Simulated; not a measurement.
# 4-layer In2S2 (AB) in a perpendicular field, part 2 of 2

Wanted: the out-of-plane response of the 4-layer In2S2 (AB). A positive field points along +c.

Plane-wave DFT, PBE-D3(BJ), built-in PAW (set soft_1); PAW set soft_1.

So far. Step 6 (Single point, field 0.2 V/Å): The dipole is 0.395 e·Å, 0.397 e·Å from its value without field, and the gap 0.787 eV.

## 7. Atoms held, field 0.3 V/Å

The input, input.yaml:

```yaml
crystal:
  lattice:
    - [3.8803594917, 0.0, 0.0]
    - [-1.9401797458, 3.3604898956, 0.0]
    - [0.0, 0.0, 47.3027370029]
  atoms:
    - { symbol: S, position: [0.3333333333, 0.6666666667, 0.1902638319] }
    - { symbol: In, position: [0.0, 0.0, 0.2154272781] }
    - { symbol: In, position: [0.0, 0.0, 0.2745768554] }
    - { symbol: S, position: [0.3333333333, 0.6666666667, 0.2995851654] }
    - { symbol: S, position: [0.6666666667, 0.3333333333, 0.3604711146] }
    - { symbol: In, position: [0.3333333333, 0.6666666667, 0.3854729515] }
    - { symbol: In, position: [0.3333333333, 0.6666666667, 0.444591776] }
    - { symbol: S, position: [0.6666666667, 0.3333333333, 0.4695937114] }
    - { symbol: S, position: [0.3333333333, 0.6666666667, 0.530439111] }
    - { symbol: In, position: [0.0, 0.0, 0.555429601] }
    - { symbol: In, position: [0.0, 0.0, 0.6145466525] }
    - { symbol: S, position: [0.3333333333, 0.6666666667, 0.6395361407] }
    - { symbol: S, position: [0.6666666667, 0.3333333333, 0.7004015995] }
    - { symbol: In, position: [0.3333333333, 0.6666666667, 0.7254226575] }
    - { symbol: In, position: [0.3333333333, 0.6666666667, 0.7845736591] }
    - { symbol: S, position: [0.6666666667, 0.3333333333, 0.8097361681] }
kpoints:
  mp_grid: { grid: [12, 12, 1] }
  band_path:
    path: [[0, 0, 0], [0.5, 0, 0], [0.33333333, 0.33333333, 0], [0, 0, 0]]
    npoints: 16
hamiltonian:
  xc: pbe
  dispersion: d3bj
  pseudopotentials: { kind: paw, paw: { folder: soft_1 } }
scf:
  occupations: { method: fermi_dirac, width: 0.02585 }
  convergence: { dr2_threshold: 1.0e-10 }
efield:
  axis: 3
  dipole_correction: true
  ramp_position: 0.97
  ramp_width: 0.06
  amplitude: 0.3
output:
  write_potential: true
  write_density: true
  volumetric_format: npy
```

Command:

```
$ dft run input.yaml --threads 4 --pin off --max-ram 12288MiB --backend cpu --events-out ev --progress --plain --runs-dir out
```

It took 59 s on 4 threads of AMD EPYC 9R14 (Zen 4), shared host; peak memory 2.4 GiB.

The dipole is 0.594 e·Å, 0.596 e·Å from its value without field, and the gap 0.563 eV.

## 8. Response, atoms held

This step: plane-wave DFT, PBE-D3(BJ), built-in PAW (set soft_1); response to a field along the normal, atoms held; PAW set soft_1.

The dipoles give the slope, and the difference of two potentials shows where the field is screened.

This step gave:

* equivalent conductor thickness p/(ε₀AE): 27.50 Å
* distance between the outer atoms: 29.30 Å

Dipole of the cell against applied field:

| applied field (V/Å) | dipole of the cell (e·Å) |
| --- | --- |
| -0.100 | -0.199 |
| 0.000 | -0.00131 |
| 0.100 | 0.197 |
| 0.200 | 0.395 |
| 0.300 | 0.594 |

Local field over the applied field, running mean. From the potentials at -0.1 and 0.1 V/Å; running mean over 2.8 Å. Local field over applied field against z:

z (Å), local field over applied field and a bar:
```
        5      0.996 ##############################
        6      0.968 #############################
        7      0.816 ########################
        8      0.512 ##############
        9      0.213 #####
       10      0.086 #
       11      0.080 
       12      0.086 #
       13      0.075 
       14      0.141 ##
       15      0.260 ######
       16      0.273 #######
       17      0.167 ###
       18      0.079 
       19      0.073 
       20      0.082 
       21      0.070 
       22      0.133 ##
       23      0.252 ######
       24      0.271 #######
       25      0.170 ###
       26      0.080 
       27      0.072 
       28      0.082 
       29      0.069 
       30      0.131 ##
       31      0.253 ######
       32      0.275 #######
       33      0.178 ####
       34      0.085 #
       35      0.076 
       36      0.091 #
       37      0.075 
       38      0.154 ###
       39      0.413 ###########
       40      0.732 #####################
       41      0.942 ############################
       42      0.993 ##############################
```

The induced electron density oscillates, so the rows of the table below give means over windows of 1 Å about each position, cut where the curve ends. Its maxima inside the range that stand out by 2 % of the span (Å: e/Å³ per V/Å): 8.1: 0.00357, 11.1: 8.9e-4, 12.9: 9.6e-4, 16.3: 0.00225, 19.2: 7.9e-4, 21.0: 9.5e-4, 24.4: 0.00218, 27.2: 8.1e-4, 29.0: 9.4e-4, 32.4: 0.00226, 35.2: 8.2e-4, 37.1: 0.00108. Its minima: 10.2: -0.00107, 12.1: -8.2e-4, 14.9: -0.00225, 18.3: -9.5e-4, 20.0: -7.0e-4, 22.9: -0.00219, 26.3: -9.4e-4, 28.1: -8.0e-4, 31.0: -0.00224, 34.4: -9.6e-4, 36.2: -8.9e-4, 39.2: -0.00357.

Electrons, planar mean, per unit field. The induced electron density by z; means over each step:

z (Å), induced electron density (e/Å³ per V/Å) and a bar from the least value:
```
        5    0.00001 ##############
        6    0.00014 ###############
        7    0.00103 ####################
        8    0.00302 ##############################
        9    0.00110 ####################
       10   -0.00048 ############
       11    0.00040 ################
       12   -0.00042 ############
       13    0.00053 #################
       14   -0.00064 ###########
       15   -0.00171 #####
       16    0.00135 #####################
       17    0.00094 ###################
       18   -0.00037 ############
       19    0.00031 ################
       20   -0.00039 ############
       21    0.00053 #################
       22   -0.00061 ###########
       23   -0.00171 #####
       24    0.00123 #####################
       25    0.00099 ###################
       26   -0.00031 #############
       27    0.00026 ################
       28   -0.00039 ############
       29    0.00052 #################
       30   -0.00055 ###########
       31   -0.00175 #####
       32    0.00113 ####################
       33    0.00107 ####################
       34   -0.00029 #############
       35    0.00022 ###############
       36   -0.00038 ############
       37    0.00058 #################
       38   -0.00064 ###########
       39   -0.00277 
       40   -0.00168 ######
       41   -0.00027 #############
       42   -0.00003 ##############
```

The smaller of the gaps on the path and on the k-mesh, counted as 0 under 0.03 eV. Table of gap by applied field:

| applied field (V/Å) | gap (eV) |
| --- | --- |
| -0.100 | 0.957 |
| 0.000 | 1.02 |
| 0.100 | 0.957 |
| 0.200 | 0.787 |
| 0.300 | 0.563 |

By hand: between -0.1 and 0.1 V/Å the dipole changes by 0.3963 e·Å, a slope of 1.981 e·Å²/V. A perfect conductor of thickness t has p = ε₀AEt, so t = 180.95 × 1.981 / 13.040 = 27.50 Å (e/ε₀ = 180.95 V·Å, A in Å²).

The induced dipole is that of a conductor 27.50 Å thick.

## 9. Outcome

```json
{
  "gap without field": "1.02 eV",
  "ionisation energy, upper face": "5.89 eV",
  "electron affinity, upper face": "4.87 eV",
  "equivalent conductor thickness, atoms held": "27.5 Å"
}
```

The induced dipole equals that of a perfect conductor 27.50 Å thick, while the outer atoms lie 29.30 Å apart; an out-of-plane ε follows only once a thickness t is chosen, by 1 − 1/ε = 27.50 Å / t. The gap goes from 1.02 eV to 0.56 eV at 0.3 V/Å. With the field reversed the gap is 0.96 eV at -0.1 V/Å. Semilocal functionals give gaps that are too small, and excitons are not included. Spin-orbit coupling is left out, which matters for the bands of elements this heavy.

[Logs are printed without paths, hosts, clocks, repeated set-up lines and the standing remarks that a program may print on its own settings, such as how far it seeks lower states.]

[Hosts, paths, dates, database ids (printed as entryN), source tags and the programs' standing remarks are cut or masked in the printed files.]

[Maps of the electrostatic potential energy from the program leave out the sawtooth potential of an applied field or a dipole correction, so their vacuum need not be flat; planar profiles and work functions include it.]
